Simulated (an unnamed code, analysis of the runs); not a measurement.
# Scatterers in a linear Na chain

Aim: how strongly do single defects scatter electrons in this chain?

Calculated with the unnamed code; DFT PBE, plane waves, PAW; relaxation of a chain's period, in the first sound run; inputs show where later runs differ.

This is a report of a sequence of runs, with most program output left out.

## Step 1: Set-up

The cell holds 1 atom: 1 Na. Its edges and angles: a = 7.500 Å, b = 7.500 Å, c = 3.088 Å, α = 90.0°, β = 90.0°, γ = 90.0°. Vacuum lies along a and b. The structure's axis is c.

## Step 2: Relaxing the period

Band widths follow the bond lengths, so the chain is relaxed first. The atoms and the third cell vector are free; the box across stays fixed as vacuum. Moments are seeded so that a magnetic state can form if it lies lower. A Fermi-Dirac smearing is set since the result may be a metal. The pressure printed is a third of the stress's trace over the whole box, vacuum included; only the stress along the axis is relaxed.

input.yaml

```yaml
crystal:
  lattice:
    - [7.5, 0.0, 0.0]
    - [0.0, 7.5, 0.0]
    - [0.0, 0.0, 3.0876]
  atoms:
    - { symbol: Na, position: [0.5, 0.5, 0.0], spin: 0.5 }
magnetization:
  spin_polarized: true
kpoints:
  mp_grid: { grid: [1, 1, 26] }
scf:
  occupations: { method: fermi_dirac, width: 0.05 }
hamiltonian:
  xc: pbe
relax:
  cell: { fix: [a, b, alpha, beta, gamma] }
  max_steps: 60
```

The run is started by

```sh
> dft run input.yaml --threads 4 --pin off --max-ram 8192MiB --backend cpu --events-out ev --progress --plain --runs-dir out
```

Elapsed: 6.3 s, on 4 threads of AMD EPYC 7R13 (Zen 3), shared host; peak memory 0.46 GiB.

The steps of the relaxation:

```tsv
step	energy less that of the first step (eV)	largest force component (eV/Å)	pressure (GPa)	volume (Å³)
1	0.0000	0.0000	-0.06	173.68
2	-0.0056	0.0000	-0.08	175.34
3	-0.0233	0.0000	-0.18	183.81
4	-0.0264	0.0000	-0.23	188.57
5	-0.0265	0.0000	-0.24	189.54
6*	-0.0267	0.0000	-0.24	189.54
```

Relaxation steps marked * repeat the geometry before them on a plane-wave basis chosen anew for their cell, so energy and pressure can jump there.

```tsv
cell as run	before	after	change
c (Å)	3.088	3.370	+9.1 %
```

Final coordinates:

```xyz
1
Lattice="7.5000 0.0000 0.0000 0.0000 7.5000 0.0000 0.0000 0.0000 3.3696" Properties=species:S:1:pos:R:3
Na    3.7500    3.7500    0.0000
```

This step gave:

| Item | Value |
| --- | --- |
| energy at zero smearing | -1485.9452 eV |
| cell length along the wire | 3.370 Å |

The cell's length comes to 3.370 Å with no moment.

## Step 3: Bands of the perfect wire

This step: DFT PBE, plane waves, PAW; channels and complex bands of a perfect chain (unnamed code).

At the relaxed period the Bloch states of the perfect chain are found at each energy: those that move forward count the open channels, and those that decay describe how a disturbance dies away inside the wire itself. An energy step of 0.035 eV is under the 0.039 eV that the program asks for its thermal average at 300 K.

input.yaml

```yaml
crystal:
  lattice:
    - [7.5, 0.0, 0.0]
    - [0.0, 7.5, 0.0]
    - [0.0, 0.0, 3.3696131931]
  atoms:
    - { symbol: Na, position: [0.5, 0.5, 0.0] }
kpoints:
  mp_grid: { grid: [1, 1, 24] }
scf:
  occupations: { method: fermi_dirac, width: 0.05 }
hamiltonian:
  xc: pbe
output:
  transmission:
    e_range: [-2, 2]
    de: 0.035
    kmesh: [1, 1]
    reduced_basis: true
    leads: [[0, 0]]
```

The job ended after 7.5 s (4 threads; peak memory 0.46 GiB).

This step gave:

- energy at zero smearing: -1485.9433 eV
- channels at the energy nearest the Fermi level, one spin: 1
- conductance of the lead as this run defines it: 1.0000 G₀
- band gap: 0 eV

The open channels of the lead, one spin by energy, zero at the Fermi level:

```tsv
energy (eV)	open channels of the lead, one spin
-0.915	0
-0.810	1
-0.705	1
-0.600	1
-0.495	1
-0.390	1
-0.285	1
-0.215	1
-0.110	1
-0.005	1
0.100	1
0.205	1
0.310	1
0.415	1
0.485	1
0.590	1
0.695	1
0.800	1
0.905	1
1.010	1
1.115	1
1.185	1
1.290	1
1.395	1
1.500	1
1.605	1
1.710	1
1.815	1
1.885	1
```

The slowest values at each energy, most degenerate partners merged, listed up to 1.5 1/Å. The Im kz of the slowest decaying states by energy, zero at the Fermi level:

```tsv
energy (eV)	decay 1 (Å⁻¹)	decay 2 (Å⁻¹)	decay 3 (Å⁻¹)	decay 4 (Å⁻¹)
-2.000	0.541	1.08	1.11	1.19
-1.790	0.490	1.05	1.09	1.16
-1.615	0.443	1.03	1.07	1.14
-1.405	0.379	1.00	1.04	1.12
-1.195	0.300	0.971	1.02	1.09
-0.985	0.192	0.941	0.992	1.07
-0.810	0.915	0.970	1.05	1.27
-0.600	0.883	0.943	1.02	1.25
-0.390	0.849	0.915	0.993	1.23
-0.215	0.820	0.891	0.969	1.21
-0.005	0.784	0.861	0.941	1.19
0.205	0.747	0.830	0.911	1.16
0.415	0.707	0.798	0.880	1.14
0.590	0.672	0.770	0.853	1.12
0.800	0.628	0.735	0.821	1.09
1.010	0.580	0.698	0.786	1.07
1.185	0.537	0.665	0.756	1.05
1.395	0.480	0.624	0.719	1.02
1.605	0.416	0.579	0.680	0.992
1.815	0.340	0.531	0.638	0.964
```

By hand: the program gives 1.3774 × 10^14 S/m² over the cell's cross-section of 56.25 Å² = 5.625 × 10^-19 m², so one cell conducts 7.748 × 10^-5 S. Divided by G0 = 2e²/h = 7.748 × 10^-5 S this is 1.000 G0, a resistance of 12.9 kΩ.

At the computed energy nearest the Fermi level there are 1 channel a spin, and the thermal average gives 1.000 G₀.

## Step 4: Relaxing the junction, 13 atoms, defect C set into the chain

This step: DFT PBE, plane waves, PAW; relaxation of a junction in a chain, ends held (unnamed code).

System of this step: linear Na chain, C set into the chain. The cell holds 13 atoms: 12 Na and 1 C. Cell: a = 7.500 Å, b = 7.500 Å, c = 41.946 Å, α = 90.0°, β = 90.0°, γ = 90.0°. Regions: held atoms, 7 atoms (7 Na); free atoms, 6 atoms (5 Na and 1 C). Vacuum lies along a and b. The structure's axis is c.

6 atoms at the defect are free to relax, while 7 stay where the perfect chain has them, so that the ends still repeat as a lead.

input.yaml

```yaml
crystal:
  lattice:
    - [7.5, 0.0, 0.0]
    - [0.0, 7.5, 0.0]
    - [0.0, 0.0, 41.9457583167]
  atoms:
    - { symbol: Na, position: [0.5, 0.5, 0.0] }
    - { symbol: Na, position: [0.5, 0.5, 0.080332633] }
    - { symbol: Na, position: [0.5, 0.5, 0.160665265] }
    - { symbol: Na, position: [0.5, 0.5, 0.240997898] }
    - { symbol: Na, position: [0.5, 0.5, 0.321330531] }
    - { symbol: Na, position: [0.5, 0.5, 0.401663163] }
    - { symbol: Na, position: [0.5, 0.5, 0.481995796] }
    - { symbol: Na, position: [0.5, 0.5, 0.598336837] }
    - { symbol: Na, position: [0.5, 0.5, 0.678669469] }
    - { symbol: Na, position: [0.5, 0.5, 0.759002102] }
    - { symbol: Na, position: [0.5, 0.5, 0.839334735] }
    - { symbol: Na, position: [0.5, 0.5, 0.919667367] }
    - { symbol: C, position: [0.5, 0.5, 0.536804675] }
kpoints:
  mp_grid: { grid: [1, 1, 2] }
scf:
  occupations: { method: fermi_dirac, width: 0.05 }
hamiltonian:
  xc: pbe
relax:
  constraints: [{ sites: [0, 1, 2, 3, 9, 10, 11] }]
  f_tol: 0.03
  max_steps: 40
```

It took 22 s on 4 threads; peak memory 2.1 GiB.

Step by step:

```tsv
step	energy less that of the first step (eV)	largest force component (eV/Å)
1	0.0000	0.8451
2	-0.0728	0.1594
3	-0.0797	0.0686
4	-0.0848	0.0114
```

Forces are held to the 8 operations that the run works with; a distortion that breaks them can't arise in this run.

The atoms that moved most (Å):

```tsv
atom	dx	dy	dz	length
C13	0.000	0.000	0.157	0.157
Na9	0.000	0.000	0.091	0.091
Na7	0.000	0.000	0.081	0.081
Na6	0.000	0.000	-0.062	0.062
Na8	0.000	0.000	-0.052	0.052
Na5	0.000	0.000	0.030	0.030
```

The relaxed structure:

```cif
data_structure
_symmetry_space_group_name_H-M 'P 1'
_symmetry_Int_Tables_number 1
_cell_length_a 7.5000
_cell_length_b 7.5000
_cell_length_c 41.9458
_cell_angle_alpha 90.000
_cell_angle_beta 90.000
_cell_angle_gamma 90.000
_cell_volume 2359.45
loop_
_atom_site_label
_atom_site_type_symbol
_atom_site_fract_x
_atom_site_fract_y
_atom_site_fract_z
_atom_site_occupancy
Na1 Na 0.50000 0.50000 0.00000 1
Na2 Na 0.50000 0.50000 0.08033 1
Na3 Na 0.50000 0.50000 0.16067 1
Na4 Na 0.50000 0.50000 0.24100 1
Na5 Na 0.50000 0.50000 0.32205 1
Na6 Na 0.50000 0.50000 0.40018 1
Na7 Na 0.50000 0.50000 0.48393 1
Na8 Na 0.50000 0.50000 0.59710 1
Na9 Na 0.50000 0.50000 0.68083 1
Na10 Na 0.50000 0.50000 0.75900 1
Na11 Na 0.50000 0.50000 0.83933 1
Na12 Na 0.50000 0.50000 0.91967 1
C13 C 0.50000 0.50000 0.54054 1
```

This step gave:

* energy at zero smearing: -18075.6687 eV

The largest force component on a free atom ends at 0.011 eV/Å, under the limit of 0.03. C ends nearest to Na at 2.37 Å and Na at 2.37 Å.

## Step 5: Transmission between the leads, 13 atoms, defect C set into the chain

This step: DFT PBE, plane waves, PAW; transmission of a junction in a chain (unnamed code).

The cell is now read as a scatterer between two semi-infinite leads, named by two sites one period apart. The scattering states in its self-consistent potential are matched to the leads' states at each energy. One point across is taken, as for a wire in vacuum.

input.yaml

```yaml
crystal:
  lattice:
    - [7.5, 0.0, 0.0]
    - [0.0, 7.5, 0.0]
    - [0.0, 0.0, 41.9457583167]
  atoms:
    - { symbol: Na, position: [0.5, 0.5, 0.0] }
    - { symbol: Na, position: [0.5, 0.5, 0.080332633] }
    - { symbol: Na, position: [0.5, 0.5, 0.160665265] }
    - { symbol: Na, position: [0.5, 0.5, 0.240997898] }
    - { symbol: Na, position: [0.5, 0.5, 0.322051497] }
    - { symbol: Na, position: [0.5, 0.5, 0.4001796911] }
    - { symbol: Na, position: [0.5, 0.5, 0.4839294889] }
    - { symbol: Na, position: [0.5, 0.5, 0.5971042679] }
    - { symbol: Na, position: [0.5, 0.5, 0.6808275407] }
    - { symbol: Na, position: [0.5, 0.5, 0.759002102] }
    - { symbol: Na, position: [0.5, 0.5, 0.839334735] }
    - { symbol: Na, position: [0.5, 0.5, 0.919667367] }
    - { symbol: C, position: [0.5, 0.5, 0.540540378] }
kpoints:
  mp_grid: { grid: [1, 1, 3] }
scf:
  occupations: { method: fermi_dirac, width: 0.05 }
hamiltonian:
  xc: pbe
output:
  transmission:
    e_range: [-2, 2]
    de: 0.035
    kmesh: [1, 1]
    reduced_basis: true
    leads: [[11, 0]]
  dos: { projected: true, e_range: [-4, 3] }
  write_potential: true
  write_density: true
  volumetric_format: npy
  elf: true
```

Run time: 40 s. Hardware: 4 threads; peak memory 2 GiB.

This step gave:

- energy at zero smearing: -18075.6683 eV
- transmission at the energy nearest the Fermi level, one spin: 0.3869
- step of the lead's Hamiltonian: 16.3 meV
- conductance of the junction: 0.3833 G₀

Table of transmission, one spin by energy, zero at the Fermi level:

```tsv
energy (eV)	transmission, one spin
-2.00	0
-1.90	0
-1.79	0
-1.69	0
-1.58	0
-1.48	0
-1.37	0
-1.23	0
-1.12	0
-1.02	0
-0.92	0
-0.81	0.609
-0.70	1.000
-0.60	0.865
-0.49	0.633
-0.39	0.483
-0.28	0.438
-0.18	0.434
-0.07	0.416
-0.01	0.387
0.07	0.352
0.17	0.306
0.28	0.279
0.38	0.269
0.48	0.269
0.59	0.271
0.69	0.269
0.80	0.262
0.91	0.252
1.01	0.244
1.11	0.238
1.22	0.234
1.36	0.228
1.47	0.222
1.57	0.212
1.68	0.197
1.78	0.176
1.89	0.145
1.99	0.0976
```

Table of open channels of the lead, one spin by energy, zero at the Fermi level:

(Unchanged from step 3.)

Projected DOS an atom over height of the atomic layer and energy from the Fermi level. Layers: Na Na Na Na Na Na Na C Na Na Na Na Na (hydrogen named only where alone); broadened by a Gaussian of 0.15 eV, since few k-points sample the long cell.

Ten even steps from '_' (0.0 states/eV) to '@' (8.2 states/eV), each cell a mean:
```
__________________________
__________________________
__________________________
__________________________
______________..__________
______________@@__________
______..__..__%%__..__..__
____..____..__::__..____..
............__::__........
............__..__........
__________________________
__________________________
__________________________
__________________________
__________________________
__________________________
__________________________
__________________________
__________________________
__________________________
__________________________
__________________________
```
Columns: height of the atomic layer (Å) from 0 to 38.6 (not evenly spaced); rows upwards: energy from the Fermi level (eV) from -3.98 to 1.47.

ELF in the ca plane at fractional y = 0.500, with atoms of Na and C within 0.2 Å of it. It is the smooth field of the valence electrons, not physical close to the nuclei.

Values, 11 rows by 16 columns, each cell a mean:
```
0.44 0.63 0.80 0.87 0.82 0.54 0.13 0.01 0.00 0.00 0.00 0.02 0.19 0.62 0.85 0.86
0.64 0.80 0.90 0.92 0.90 0.69 0.23 0.06 0.03 0.02 0.03 0.07 0.31 0.76 0.91 0.92
0.57 0.90 0.91 0.73 0.88 0.81 0.23 0.12 0.16 0.12 0.17 0.11 0.34 0.87 0.85 0.75
0.08 0.68 0.51 0.09 0.44 0.70 0.06 0.07 0.49 0.50 0.42 0.05 0.10 0.81 0.29 0.10
0.42 0.35 0.22 0.47 0.18 0.44 0.33 0.31 0.71 0.73 0.55 0.40 0.24 0.50 0.20 0.43
0.45 0.28 0.25 0.45 0.24 0.34 0.41 0.37 0.73 0.55 0.56 0.42 0.35 0.37 0.31 0.45
0.28 0.42 0.24 0.32 0.19 0.51 0.22 0.21 0.67 0.74 0.53 0.28 0.15 0.59 0.15 0.30
0.18 0.79 0.67 0.21 0.60 0.76 0.09 0.09 0.38 0.36 0.35 0.05 0.17 0.86 0.47 0.23
0.67 0.89 0.93 0.86 0.92 0.79 0.26 0.11 0.10 0.07 0.11 0.11 0.36 0.85 0.91 0.87
0.58 0.75 0.88 0.91 0.88 0.64 0.19 0.04 0.01 0.01 0.02 0.05 0.27 0.72 0.89 0.91
0.41 0.60 0.79 0.86 0.81 0.51 0.11 0.01 0.00 0.00 0.00 0.01 0.17 0.60 0.83 0.85
```
Columns run along c (16.0 Å, from fractional 0.32 to 0.70 of the cell), rows up along a (7.5 Å). Atoms in or near the plane, at fractional coordinates: Na at (0.32, 0.50), Na at (0.40, 0.50), Na at (0.48, 0.50), Na at (0.60, 0.50), Na at (0.68, 0.50), C at (0.54, 0.50).

Electrostatic potential energy in the ca plane at fractional y = 0.500, with atoms of Na and C within 0.2 Å of it. With pseudopotentials it is smooth inside the atoms' cores, unlike the true potential.

Ten even steps from '0' (-53 eV) to '9' (2 eV), each cell a mean:
```
99999999999999999999999999999999999999999999
99999999999999999999999999999999999999999999
99999999999999999999999999999999999999999999
99999999999999999999999999999999999999999999
99999999999999999999999999999999999999999999
99999999999999999999999999999999999999999999
99999999999999999999999999999999999999999999
78899998878899999887899998899998788999998778
13789998423789998732589962379974148899986226
00589987100689998500179830059960017899983002
01689987200689998610389940069971027899984004
56899998756899999865789986689986578999987657
88999999888999999988899999999998889999998888
99999999999999999999999999999999999999999999
99999999999999999999999999999999999999999999
99999999999999999999999999999999999999999999
99999999999999999999999999999999999999999999
99999999999999999999999999999999999999999999
99999999999999999999999999999999999999999999
99999999999999999999999999999999999999999999
```
Columns run along c (16.0 Å, from fractional 0.32 to 0.70 of the cell; values clipped at the 3rd and 97th percentile), rows up along a (7.5 Å). Atoms in or near the plane, at fractional coordinates: Na at (0.32, 0.50), Na at (0.40, 0.50), Na at (0.48, 0.50), Na at (0.60, 0.50), Na at (0.68, 0.50), C at (0.54, 0.50).

Valence density in the ca plane at fractional y = 0.500, with atoms of Na and C within 0.2 Å of it. It is the smooth field of the valence electrons, not physical close to the nuclei.

Ten steps, logarithmic in the rise over the least value, from '0' (0 e/Å³) to '9' (18 e/Å³), each cell a mean:
```
00000000000000000000000000000000000000000000
00000000000000000000000000000000000000000000
00000000000000000000000000000000000000000000
00000000000000000000000000000000000000000000
00000000000000000000000000000000000000000000
00000000000000000000000000000000000000000000
00000000000000000000000001100000000000000000
21000000122000000022100122211001210000001221
76200001576200000267511234432126751000004774
98410003899410000599831344542148983000016997
98400002798300000489721244442147972000015886
53100001344100000144311123321113531000002442
00000000000000000000000011110000000000000000
00000000000000000000000000000000000000000000
00000000000000000000000000000000000000000000
00000000000000000000000000000000000000000000
00000000000000000000000000000000000000000000
00000000000000000000000000000000000000000000
00000000000000000000000000000000000000000000
00000000000000000000000000000000000000000000
```
Columns run along c (16.0 Å, from fractional 0.32 to 0.70 of the cell), rows up along a (7.5 Å). Atoms in or near the plane, at fractional coordinates: Na at (0.32, 0.50), Na at (0.40, 0.50), Na at (0.48, 0.50), Na at (0.60, 0.50), Na at (0.68, 0.50), C at (0.54, 0.50).

By hand: the program gives 5.2799 × 10^13 S/m² over the cell's cross-section of 56.25 Å² = 5.625 × 10^-19 m², so one cell conducts 2.970 × 10^-5 S. Divided by G0 = 2e²/h = 7.748 × 10^-5 S this is 0.383 G0, a resistance of 33.7 kΩ.

The conductance is 0.383 G₀, with 1 channel a spin open in the lead. The lead's Hamiltonian steps by 16.3 meV, which the program lets pass, though it counts in the error estimate.

## Step 6: Conductance and thermopower from T(E), 13 atoms

This step: Landauer integrals over the computed T(E), interpolated linearly between its energies (analysis of the runs above).

Conductance and thermopower are moments of T(E) over the thermal window; sliding the window along E stands for a gate that leaves T(E) rigid.

This step gave:

```
conductance at 300 K, interpolated from T(E) : 0.3832 G₀
thermopower at 300 K                         : 8.445 μV/K
Lorenz number over L0                        : 0.9871
```

T(E) held rigid; rough near sharp steps of T(E). Conductance at 300 K against shift of the leads' level:

```tsv
shift of the leads' level (eV)	conductance at 300 K (G₀)
-0.95	0.00976
-0.85	0.253
-0.75	0.850
-0.70	0.947
-0.60	0.854
-0.50	0.652
-0.40	0.504
-0.30	0.446
-0.25	0.437
-0.15	0.429
-0.05	0.404
0.05	0.360
0.15	0.316
0.20	0.299
0.30	0.277
0.40	0.270
0.50	0.270
0.55	0.270
0.65	0.270
0.75	0.265
0.85	0.257
0.95	0.249
1.00	0.245
1.10	0.239
1.20	0.235
1.30	0.231
1.40	0.226
1.45	0.222
1.55	0.213
1.65	0.200
```

T(E) held rigid; rough near sharp steps of T(E). Table of thermopower at 300 K by shift of the leads' level:

shift of the leads' level (eV), thermopower at 300 K (μV/K) and a bar from the least value:
```
    -0.95       -435 
    -0.85       -157 ##################
    -0.70         -6 ############################
    -0.60         15 ##############################
    -0.45         19 ##############################
    -0.35          9 #############################
    -0.20          1 #############################
    -0.10          4 #############################
     0.05         10 #############################
     0.15          9 #############################
     0.30          4 #############################
     0.40          1 #############################
     0.55          0 #############################
     0.65          1 #############################
     0.80          2 #############################
     0.90          2 #############################
     1.05          2 #############################
     1.15          1 #############################
     1.30          1 #############################
     1.40          2 #############################
     1.55          4 #############################
     1.65          6 #############################
```

The two levels move by half the bias each and T(E) is held rigid. Table of current from the zero-bias T(E) by bias:

```tsv
bias (V)	current from the zero-bias T(E) (μA)
0.000	0
0.100	2.97
0.200	5.91
0.300	8.82
0.400	11.7
0.500	14.5
0.600	17.3
0.700	20.1
0.800	23.0
0.900	26.1
1.000	29.5
1.100	33.3
1.200	37.5
1.300	42.0
1.400	46.7
1.500	51.3
1.600	55.1
1.700	57.8
1.800	59.3
1.900	60.4
2.000	61.3
```

By hand, Mott's formula: S = −(π²k²T/3e) d ln T/dE, and π²k²T/3e = 7.33 μV/K × eV at 300 K. The computed T is 0.416 at -0.075 eV and 0.352 at +0.065 eV, so d ln T/dE ≈ -1.18 per eV and S ≈ 8.67 μV/K, against 8.45 from the integrals.

The thermopower is 8.45 μV/K. The Lorenz ratio is 0.99, where the Wiedemann-Franz law gives 1. Moving the level by up to 0.1 eV either way gives 4.4 to 9.6 μV/K.

(Continued in part 2 of 3.)

[Logs are printed without paths, hosts, clocks, repeated set-up lines and the standing remarks that a program may print on its own settings, such as how far it seeks lower states.]

[Hosts, paths, dates, database ids (printed as entryN), source tags and the programs' standing remarks are cut or masked in the printed files.]
